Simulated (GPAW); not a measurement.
# 2H-TaSe2 monolayer in an electric field, part 3 of 3

How does 2H-TaSe2 monolayer screen a perpendicular field?

GPAW 26.7.0; GPAW, PAW setups; layer in a repeated cell with vacuum, relaxation of atoms and in-plane cell (the session's first sound run).

So far. Step 8 (In a field): The dipole is now 0.0322 e Å, against 2.8e-4 in the run without a field. Step 9 (Field on): The dipole is now 0.0644 e Å, against 2.8e-4 in the run without a field.

### Step 10. Field on

Level of this step: GPAW, PAW setups; slab in vacuum (GPAW).

The input, run.py:

```python
import json
import numpy as np
from ase import Atoms
from gpaw import GPAW, PW
from gpaw.external import ConstantElectricField

slab = Atoms(
    ['Se', 'Ta', 'Se'],
    positions=[
        [0.00000, 2.00608, 8.00000],
        [-0.00000, -0.00000, 9.67415],
        [0.00000, 2.00608, 11.34832]],
    cell=[[3.47462, -0.0, 0.0], [-1.73731, 3.00911, 0.0], [0.0, 0.0, 19.3483]],
    pbc=[True, True, False])

slab.calc = GPAW(mode=PW(400), xc='PBE', kpts={'size': (9, 9, 1), 'gamma': True},
                 occupations={'name': 'fermi-dirac', 'width': 0.05}, nbands='160%',
                 convergence={'density': 1e-05}, maxiter=200,
                 poissonsolver={'dipolelayer': 'xy'},
                 external=ConstantElectricField(0.3, [0, 0, 1]),
                 symmetry={'tolerance': 1e-3}, txt='slab.txt')
result = {}
energy = slab.get_potential_energy()
fermi = slab.calc.get_fermi_level()
v = slab.calc.get_electrostatic_potential().mean((0, 1)) - fermi
n = slab.calc.get_pseudo_density().mean((0, 1))
L = slab.cell[2, 2]
z = np.arange(len(v)) * L / len(v)
low, high = slab.positions[:, 2].min(), slab.positions[:, 2].max()
below, above = np.interp([low - 5.8, high + 5.8], z, v)
slopes = [np.interp(x, z, np.gradient(v, z)) for x in (low - 5.8, high + 5.8)]
eps = np.array([[slab.calc.get_eigenvalues(k, s) for k in range(len(slab.calc.get_ibz_k_points()))]
                for s in range(slab.calc.get_number_of_spins())]) - fermi
top, bottom = eps[eps < 0].max(), eps[eps > 0].min()
dipole = slab.get_dipole_moment()[2]
print(f'energy {energy:.4f} eV, Fermi level {fermi:.4f} eV, dipole {dipole:.5f} e A')
print(f'potential 5.8 A off the faces, from the Fermi level: lower {below:.4f} eV, upper {above:.4f} eV')
print(f'slope of the potential there: lower {slopes[0]:.5f}, upper {slopes[1]:.5f} eV/A')
print(f'nearest levels on the mesh: {top:.4f} and {bottom:.4f} eV')
print('magnetic moment', round(slab.get_magnetic_moment(), 3))
result.update(energy=energy, fermi=fermi, dipole=dipole, below=below, above=above, slopes=slopes, edges=[top, bottom],
              z=z.tolist(), v=v.tolist(), n=n.tolist(), positions=slab.positions.tolist(),
              forces=slab.get_forces(apply_constraint=False).tolist(), moments=slab.get_magnetic_moments().tolist())
json.dump(result, open('result.json', 'w'))
```

Command:

```console
$ OMP_NUM_THREADS=1 OPENBLAS_NUM_THREADS=1 python run.py
```

The program printed:

```text
energy -19.2915 eV, Fermi level -1.2632 eV, dipole 0.09662 e A
potential 5.8 A off the faces, from the Fermi level: lower 6.2352 eV, upper 4.5630 eV
slope of the potential there: lower -0.00002, upper 0.00001 eV/A
nearest levels on the mesh: -0.0026 and 0.0180 eV
magnetic moment 0.0
```

Wall time 51 s (1 thread of AMD EPYC 9B14 (Zen 4), shared host); peak memory 0.26 GiB.

The electrostatic potential energy of an electron (without an applied field's), less the Fermi level, planar mean by z:

```
z (Å)  electrostatic potential energy of an electron (without an applied field's), less the Fermi level, planar mean (eV)
  0.0                                                                                                                5.40
  0.5                                                                                                                6.24
  1.0                                                                                                                6.24
  1.5                                                                                                                6.24
  2.0                                                                                                                6.24
  2.5                                                                                                                6.24
  3.0                                                                                                                6.24
  3.5                                                                                                                6.24
  4.0                                                                                                                6.23
  4.5                                                                                                                6.23
  5.0                                                                                                                6.23
  5.5                                                                                                                6.20
  6.0                                                                                                                6.10
  6.5                                                                                                                5.65
  7.0                                                                                                                3.69
  7.5                                                                                                               -4.21
  8.0                                                                                                               -17.1
  8.5                                                                                                               -6.93
  9.0                                                                                                               -6.55
  9.5                                                                                                               -17.3
 10.0                                                                                                               -14.4
 10.5                                                                                                               -5.37
 11.0                                                                                                               -11.3
 11.5                                                                                                               -16.2
 12.0                                                                                                               -2.05
 12.5                                                                                                                3.09
 13.0                                                                                                                4.26
 13.5                                                                                                                4.50
 14.0                                                                                                                4.55
 14.5                                                                                                                4.56
 15.0                                                                                                                4.56
 15.5                                                                                                                4.56
 16.0                                                                                                                4.56
 16.5                                                                                                                4.56
 17.0                                                                                                                4.56
 17.5                                                                                                                4.56
 18.0                                                                                                                4.56
 18.5                                                                                                                4.56
 19.0                                                                                                                4.67
```

The dipole is now 0.0966 e Å, against 2.8e-4 in the run without a field.

### Step 11. The series

The members are put on one axis.

This step: induced dipole against applied field (GPAW 26.7.0).

The dipole along the normal by field:

```csv
field (V/Å),dipole along the normal (e·Å)
-0.200,-0.0644
-0.100,-0.0322
-0.050,-0.0161
0.000,2.8e-4
0.050,0.0161
0.100,0.0322
0.200,0.0644
0.300,0.0966
```

### Step 12. What came out

```
work function, both faces                      : 5.39 eV
dipole along the normal                        : 2.8e-4 e Å, near the numerical noise
induced dipole per field                       : 0.322 e Å per V/Å
out-of-plane polarisability per area, α/(ε0 A) : 5.57 Å
```

In words: The field induces 0.322 e Å per V/Å, a polarisable thickness α/(ε0 A) of 5.57 Å beside 3.35 Å between the outermost nuclei. A perfect conductor would give the distance between its two image planes; a dielectric of thickness t gives t(1 - 1/ε). The induced dipole is linear in the field over this range. The small printed dipole stands for a step of -4.8 meV from the lower to the upper face, and the probes find -2.5 meV; values this small are near the numerical noise of both. The cell holds an odd number of electrons, so without spin polarisation it must come out metallic and without a moment, whatever its true state. The layer's cell and atoms come from the relaxation; spin-orbit coupling and temperature are left out.

[Logs are printed without paths, hosts, clocks, repeated set-up lines and the standing remarks that a program may print on its own settings, such as how far it seeks lower states.]

[Hosts, paths, dates, database ids (printed as entryN), source tags and the programs' standing remarks are cut or masked in the printed files.]
